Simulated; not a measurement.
# Photoemission of NH bridging a bond of graphene in every 18 sites, part 2 of 2

Aim: core-level components, unfolded bands and work function of NH bridging a bond of graphene in every 18 sites.

DFT, PBE, plane-wave PAW, default files, scalar-relativistic.

So far, work function, upper face (eV): step 2 (bands, DOS and potential) 4.32.

In doubt: the core-hole state may not be the lowest, which bears on core levels.

## Step 3: Core levels by total-energy differences

XPS shifts tell sites apart. Each chosen atom gets a core hole in a self-consistent pass of its own.

Contents of input.yaml:

```yaml
crystal:
  lattice:
    - [7.401, 0.0, 0.0]
    - [-3.7005, 6.4094540134, 0.0]
    - [0.0, 0.0, 16.3694551925]
  atoms:
    - { symbol: H, position: [0.3325389563, 0.9490243852, 0.5515305677], spin: 0.3 }
    - { symbol: N_h, position: [0.3325189151, 0.8210741235, 0.5271208387], spin: 0.3 }
    - { symbol: C_h, position: [0.8879759586, 0.438120351, 0.4237157303] }
    - { symbol: C, position: [0.1076690215, 0.8856305137, 0.4302319451], spin: 0.3 }
    - { symbol: C, position: [0.5561712266, 0.4397720158, 0.4251922131] }
    - { symbol: C, position: [0.557348426, 0.1104667635, 0.4302160268], spin: 0.3 }
    - { symbol: C, position: [0.4454059754, 0.5518042509, 0.42859246], spin: 0.3 }
    - { symbol: C_h, position: [0.1070341892, 0.5443606104, 0.4303264982], spin: 0.3 }
    - { symbol: C, position: [0.2196124913, 0.4389111382, 0.4285936669] }
    - { symbol: C, position: [0.2197405131, 0.1041290272, 0.4282669381] }
    - { symbol: C, position: [0.1088455645, 0.2161139373, 0.4251951531] }
    - { symbol: C, position: [0.2132043446, 0.7679952548, 0.4491298884], spin: 0.3 }
    - { symbol: C, position: [0.7765397553, 0.5498523867, 0.424396654] }
    - { symbol: C, position: [0.7769701199, 0.2171882538, 0.4237721479], spin: 0.3 }
    - { symbol: C, position: [0.8880569059, 0.7727304201, 0.4237781602] }
    - { symbol: C_h, position: [0.5579836071, 0.769834636, 0.4302987172], spin: 0.3 }
    - { symbol: C_h, position: [0.4518231389, 0.8872980966, 0.4491084031], spin: 0.3 }
    - { symbol: C, position: [0.4452727952, 0.2168943067, 0.4282684848], spin: 0.3 }
    - { symbol: C, position: [0.7770487462, 0.8826602249, 0.423701177], spin: 0.3 }
    - { symbol: C, position: [0.8884802866, 0.1058276127, 0.4243890843] }
magnetization:
  spin_polarized: true
kpoints:
  mp_grid: { grid: [6, 6, 1] }
scf:
  occupations: { method: fermi_dirac, width: 0.03 }
  n_extra_bands: 16
hamiltonian:
  xc: pbe
  pseudopotentials: { kind: paw }
output:
  forces: true
  write_potential: true
  volumetric_format: []
  core_levels: { shells: { C_h: "1s", N_h: "1s" }, counted_from: conduction_bottom }
efield:
  axis: 3
  dipole_correction: true
```

The run is started by

```bash
dft run input.yaml --threads 8 --pin off --max-ram 12288MiB --backend cpu --events-out ev --progress --plain --runs-dir out
```

Elapsed: 8.9 min, on 8 threads of Arm Neoverse N1, shared host; peak memory 2.9 GiB.

Each level is the free energy with the hole less that without it. The electron stays in the lowest empty state, so these are excitation energies, not binding energies. The hole's nearest image is 7.4 Å away.

```tsv
atom	region	shell	level (eV)	shift (eV)	potential at nucleus, shift (V)	j lines (eV)	doubts
N2	1.0 Å from H1	1s	397.93	-	+0.00	-	seeded moment not kept, stability check not made
C3	4.1 Å from H1	1s	283.75	-1.37	-1.23	-	seeded moment not kept, stability check not made
C8	3.3 Å from H1	1s	283.39	-1.73	-1.27	-	stability check not made
C16	3.3 Å from H1	1s	283.39	-1.73	-1.27	-	stability check not made
C17	2.0 Å from H1	1s	285.12	+0.00	+0.00	-	seeded moment not kept, stability check not made
```

Shifts count from the last listed atom of each element. With the electron kept in the cell, its attraction to the hole differs by site and enters these shifts. A higher potential at the nucleus binds core electrons more tightly, so that column is a rough initial-state shift.

The C 1s lines of the listed atoms alone (other atoms of the cell aren't counted), as Gaussians 0.3 eV wide, no depth weighting. Table of intensity by C 1s level; read off at these points:

C 1s level (eV), intensity (%) and a bar:
```
   282.80          0 
   283.00          1 
   283.20         33 ##########
   283.40        100 ##############################
   283.60         50 ###############
   283.80         46 ##############
   284.00          7 ##
   284.20          0 
   284.40          0 
   284.60          0 
   284.80          2 #
   285.00         31 #########
   285.12         49 ###############
   285.20         42 #############
   285.40          5 #
   285.60          0 
   285.80          0
```

The starting moments have collapsed: the run ends non-magnetic.

## Step 4: Other settings

This step: DFT, PBE, plane-wave PAW, default files, scalar-relativistic; changed: total_charge = -1, basis.ecutwfc = "58.8 Ry".

Other settings are tried.

Contents of input.yaml:

```yaml
crystal:
  lattice:
    - [7.401, 0.0, 0.0]
    - [-3.7005, 6.4094540134, 0.0]
    - [0.0, 0.0, 16.3694551925]
  atoms:
    - { symbol: H, position: [0.3325389563, 0.9490243852, 0.5515305677], spin: 0.3 }
    - { symbol: "N", position: [0.3325189151, 0.8210741235, 0.5271208387], spin: 0.3 }
    - { symbol: C, position: [0.8879759586, 0.438120351, 0.4237157303] }
    - { symbol: C, position: [0.1076690215, 0.8856305137, 0.4302319451], spin: 0.3 }
    - { symbol: C, position: [0.5561712266, 0.4397720158, 0.4251922131] }
    - { symbol: C, position: [0.557348426, 0.1104667635, 0.4302160268], spin: 0.3 }
    - { symbol: C, position: [0.4454059754, 0.5518042509, 0.42859246], spin: 0.3 }
    - { symbol: C, position: [0.1070341892, 0.5443606104, 0.4303264982], spin: 0.3 }
    - { symbol: C, position: [0.2196124913, 0.4389111382, 0.4285936669] }
    - { symbol: C, position: [0.2197405131, 0.1041290272, 0.4282669381] }
    - { symbol: C, position: [0.1088455645, 0.2161139373, 0.4251951531] }
    - { symbol: C, position: [0.2132043446, 0.7679952548, 0.4491298884], spin: 0.3 }
    - { symbol: C, position: [0.7765397553, 0.5498523867, 0.424396654] }
    - { symbol: C, position: [0.7769701199, 0.2171882538, 0.4237721479], spin: 0.3 }
    - { symbol: C, position: [0.8880569059, 0.7727304201, 0.4237781602] }
    - { symbol: C, position: [0.5579836071, 0.769834636, 0.4302987172], spin: 0.3 }
    - { symbol: C, position: [0.4518231389, 0.8872980966, 0.4491084031], spin: 0.3 }
    - { symbol: C, position: [0.4452727952, 0.2168943067, 0.4282684848], spin: 0.3 }
    - { symbol: C, position: [0.7770487462, 0.8826602249, 0.423701177], spin: 0.3 }
    - { symbol: C, position: [0.8884802866, 0.1058276127, 0.4243890843] }
magnetization:
  spin_polarized: true
kpoints:
  mp_grid: { grid: [6, 6, 1] }
scf:
  occupations: { method: fermi_dirac, width: 0.03 }
  n_extra_bands: 16
hamiltonian:
  xc: pbe
  pseudopotentials: { kind: paw }
output:
  forces: true
  write_potential: true
  volumetric_format: []
  dos:
    projected:
      site_lists:
        centre: [16, 0, 1, 15, 5, 11]
        next_shell: [6, 7, 13, 17, 18, 3, 9, 8, 19]
        far: [4, 14, 10, 12, 2]
    de: 0.05
    e_range: [-30, 12]
    method: { smearing: { sigma: 0.15, scheme: gaussian } }
efield:
  axis: 3
  dipole_correction: true
total_charge: -1
basis:
  ecutwfc: "58.8 Ry"
```

Elapsed: 0.03 s, on 8 threads; peak memory 0.032 GiB.

The input was rejected at the start.

The program's message: “Error: efield: with total_charge ≠ 0 without external_charges — the saw-weighted dipole of a charged cell depends on the ramp position (the isolated-slab reference a dipole correction restores does no …”

## Step 5: Summary of results

```yaml
work_function: 4.32 eV (other face 4.25 eV)
c_core_shifts_among_the_listed_atoms_from_the_last_listed_one: -1.73 to +0.00 eV
```

**Reading.** The Fermi level of NH bridging a bond of graphene in every 18 sites lies 4.32 eV (other face 4.25 eV) below the vacuum. Core shifts: C -1.73 to +0.00 eV. Among the sites run, the most bound C 1s level is that of C17 (2.0 Å from H1), bonded to 3 C and 1 N; the least bound, 1.73 eV shallower, that of C8 (3.3 Å from H1), tied with C16, bonded to 3 C. These are excitation energies with the electron kept in the cell, so its attraction to the hole, which differs by site, enters the order. At 21.2 eV the valence spectrum has its highest listed peaks within 10.2 eV at 1.1 eV (C 2p), 2.7 eV (C 2p), 6.3 eV (C 2p), 9.3 eV (C 2p) and 10.1 eV (C 2p). At 1486.7 eV the valence spectrum has its highest listed peaks within 22.4 eV at 14.9 eV (C 2s), 16.7 eV (C 2s), 17.5 eV (C 2s), 18.8 eV (C 2s) and 21.0 eV (mixed, N 2s leading). The shell named is the one with most of the intensity, cross sections included, not always the one with most states there. The k-mesh shows a small opening between filled and empty bands, but along the path they come within 0.05 eV of each other or close in steeply between the sampled points, which is below what this mesh and smearing resolve, so no gap is quoted; energies count from the top of the filled bands on the mesh, a little under the Fermi level.

[Logs are printed without paths, hosts, clocks, repeated set-up lines and the standing remarks that a program may print on its own settings, such as how far it seeks lower states.]

[Hosts, paths, dates, database ids (printed as entryN), source tags and the programs' standing remarks are cut or masked in the printed files.]

[Maps of the electrostatic potential energy from the program leave out the sawtooth potential of an applied field or a dipole correction, so their vacuum need not be flat; work functions include it.]
